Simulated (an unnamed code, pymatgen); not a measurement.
## Indexing a powder pattern

The list is the powder pattern of one crystalline phase, taken with neutrons of λ = 2.0775 Å. Its formula is Li2ScBr4.

The pattern is calculated, not measured: kinematic powder neutron diffraction, constant wavelength, bound coherent scattering lengths of natural elements, Lorentz factor 1/(sin² θ cos θ), nuclear scattering alone (pymatgen; isotropic B of 0.73 Å² (Br), 0.75 Å² (Sc) and 0.97 Å² (Li)). Listed are lines of intensity 1 or more between 10° and 105°, the first 28.

| 2θ (°) | I |
| --- | --- |
| 20.974 | 40.8 |
| 24.334 | 78.5 |
| 31.191 | 37.3 |
| 37.890 | 69.0 |
| 38.863 | 20.0 |
| 42.695 | 50.0 |
| 44.692 | 93.4 |
| 49.862 | 31.2 |
| 51.534 | 38.1 |
| 53.813 | 26.2 |
| 59.095 | 21.9 |
| 60.690 | 18.0 |
| 63.521 | 100.0 |
| 65.052 | 48.9 |
| 66.192 | 5.1 |
| 69.174 | 18.0 |
| 70.552 | 11.3 |
| 73.905 | 16.1 |
| 74.982 | 20.1 |
| 77.026 | 29.0 |
| 77.820 | 40.5 |
| 78.438 | 6.1 |
| 80.981 | 70.0 |
| 83.335 | 3.1 |
| 83.421 | 14.7 |
| 87.487 | 17.0 |
| 89.301 | 24.4 |
| 93.447 | 14.2 |

Q: What are the crystal system, the lattice parameters and the possible space groups?

The lines index on tetragonal axes, where 1/d² = (h² + k²)/a² + l²/c². Least squares over the listed lines gives 1/a² = 0.033492 and 1/c² = 0.007676 Å⁻².

```
2θ (°)  1/d² obs  hkl  1/d² calc
20.974   0.03070  002    0.03070
24.334   0.04117  101    0.04117
31.191   0.06699  110    0.06698
37.890   0.09769  112    0.09769
38.863   0.10257  103    0.10257
42.695   0.12281  004    0.12281
44.692   0.13397  200    0.13397
49.862   0.16468  202    0.16467
51.534   0.17514  211    0.17514
53.813   0.18979  114    0.18980
59.095   0.22539  105    0.22539
60.690   0.23655  213    0.23654
63.521   0.25678  204    0.25678
65.052   0.26793  220    0.26794
66.192   0.27633  006    0.27633
69.174   0.29864  222    0.29864
70.552   0.30910  301    0.30911
73.905   0.33492  310    0.33492
74.982   0.34332  116    0.34331
77.026   0.35936  215    0.35936
77.820   0.36562  312    0.36563
78.438   0.37051  303    0.37051
80.981   0.39075  224    0.39075
83.335   0.40961  107    0.40961
83.421   0.41030  206    0.41030
87.487   0.44307  321    0.44307
89.301   0.45774  314    0.45774
93.447   0.49125  008    0.49125
```

Cell: a = 5.4642 Å, c = 11.4140 Å; volume 340.8 Å³.

All indices obey h+k+l=2n, so the lattice is body-centred (I). The space group sets no further condition on zones or rows. Absences alone leave I4, I-4, I4/m, I422, I4mm, I-4m2, I-42m and I4/mmm; intensities must choose among them.

In the model, 2 formula units of Li2ScBr4 fill the cell, 24.3 Å³ a site, density 3.69 g/cm³.

The pattern was computed from this structure, Li2ScBr4, I4/mmm (no. 139):

```
site  atom  x    y       z
  4c    Br  0  1/2       0
  4e    Br  0    0  0.2421
  2a    Sc  0    0       0
  4d    Li  0  1/2     1/4
```

A made-up structure: cell and coordinates come from a PBE relaxation of a made-up starting structure.

Run times and hardware (Li2ScBr4), all on 4 threads of Intel Xeon 6975P-C (Granite Rapids), shared host:

| program | run | level | atoms | k-mesh | cutoff | wall time |
| --- | --- | --- | --- | --- | --- | --- |
| pymatgen | neutron powder pattern | – | – | – | – | 0.98 s |
| unnamed code | cell relaxation | PBE | 7 | 7×7×7 | 420 eV | 8.5 s |

[Logs are printed without paths, hosts, clocks, repeated set-up lines and the standing remarks that a program may print on its own settings, such as how far it seeks lower states.]

[A formula made up here can match a known compound.]
